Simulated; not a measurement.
## Finding the fault: Ge, the end x = 1 of the diamond Si-Ge line (64 atoms)

Program: an electronic-structure code. The cell: 64 Ge.

input.yaml reads:

```yaml
crystal:
  lattice:
    - [11.52, 0.0, 0.0]
    - [0.0, 11.52, 0.0]
    - [0.0, 0.0, 11.52]
  atoms:
    - { symbol: Ge, position: [0.99928, 0.9999, 0.99629] }
    - { symbol: Ge, position: [0.12785, 0.12189, 0.12354] }
    - { symbol: Ge, position: [0.00087, 0.24784, 0.24816] }
    - { symbol: Ge, position: [0.12342, 0.37596, 0.37898] }
    - { symbol: Ge, position: [0.25007, 0.99806, 0.25094] }
    - { symbol: Ge, position: [0.37397, 0.12497, 0.37704] }
    - { symbol: Ge, position: [0.2487, 0.25002, 0.99848] }
    - { symbol: Ge, position: [0.37473, 0.37545, 0.12328] }
    - { symbol: Ge, position: [0.99941, 0.99959, 0.49889] }
    - { symbol: Ge, position: [0.12294, 0.12253, 0.62473] }
    - { symbol: Ge, position: [0.99953, 0.25387, 0.74577] }
    - { symbol: Ge, position: [0.1252, 0.37564, 0.87736] }
    - { symbol: Ge, position: [0.25087, 0.99853, 0.75] }
    - { symbol: Ge, position: [0.37594, 0.12446, 0.87634] }
    - { symbol: Ge, position: [0.24676, 0.25301, 0.50255] }
    - { symbol: Ge, position: [0.37442, 0.37606, 0.62508] }
    - { symbol: Ge, position: [0.99856, 0.50015, 0.00174] }
    - { symbol: Ge, position: [0.12434, 0.62435, 0.12487] }
    [... 40 atom lines left out ...]
    - { symbol: Ge, position: [0.49937, 0.74848, 0.75069] }
    - { symbol: Ge, position: [0.62445, 0.87397, 0.877] }
    - { symbol: Ge, position: [0.75232, 0.50053, 0.74921] }
    - { symbol: Ge, position: [0.87589, 0.62644, 0.87609] }
    - { symbol: Ge, position: [0.74748, 0.74941, 0.50062] }
    - { symbol: Ge, position: [0.87608, 0.87667, 0.62632] }
kpoints:
  mp_grid: { grid: [1, 1, 1] }
hamiltonian:
  xc: pbe
scf:
  occupations: { method: fermi_dirac, width: 0.05 }
  eigensolver: { kind: { support_functions: { accuracy: medium, radius: 1.5 } } }
  max_iter: 50
output:
  forces: true
```

Started as:

```sh
dft run input.yaml --threads 4 --pin off --max-ram 8192MiB --backend cpu --events-out ev --progress --plain --runs-dir out
```

Log:

```text
Warning: scf.eigensolver.kind.support_functions: disabling space-group detection — the functions' gradient is summed over unrotated k-points, so no spatial operation reduces the k-mesh or symmetrises the density; time reversal is kept, so that k and −k are solved as one point where they differ and the mesh holds both, and exact exchange and, on two spinor components, a DFT+U term hold to it where the run has them: [...]
settings of this run that can trade accuracy for cost: scf.eigensolver.kind.support_functions [...]
Engine: dft, x86_64-unknown-linux-gnu
Pseudopotentials: kind: paw
Pseudopotential: Ge, paw, valence charge 14, recommended cutoff 420 eV (normal), Ge.paw
[... 5 lines on functional and potentials left out ...]
Error: SCF: the radius of support functions is under 4.09 Å, the least for these sites at the functions' level (scf.eigensolver.kind.support_functions.accuracy). Use scf.eigensolver.kind: auto, or type scf.eigensolver.kind.support_functions.radius at least as long, [...]
```

Wall time 0.58 s (4 threads of Intel Xeon 6975P-C (Granite Rapids), shared host); peak memory 0.25 GiB.

Q: Name the fault and the fix.

A radius far too short: support_functions.accuracy = "medium" and support_functions.radius = 1.5.

The fix is to leave the radius at the level's default.

The run ended with an error.

[Logs are printed without paths, hosts, clocks, repeated set-up lines and the standing remarks that a program may print on its own settings, such as how far it seeks lower states.]

[Hosts, paths, dates, database ids (printed as entryN), source tags and the programs' standing remarks are cut or masked in the printed files.]
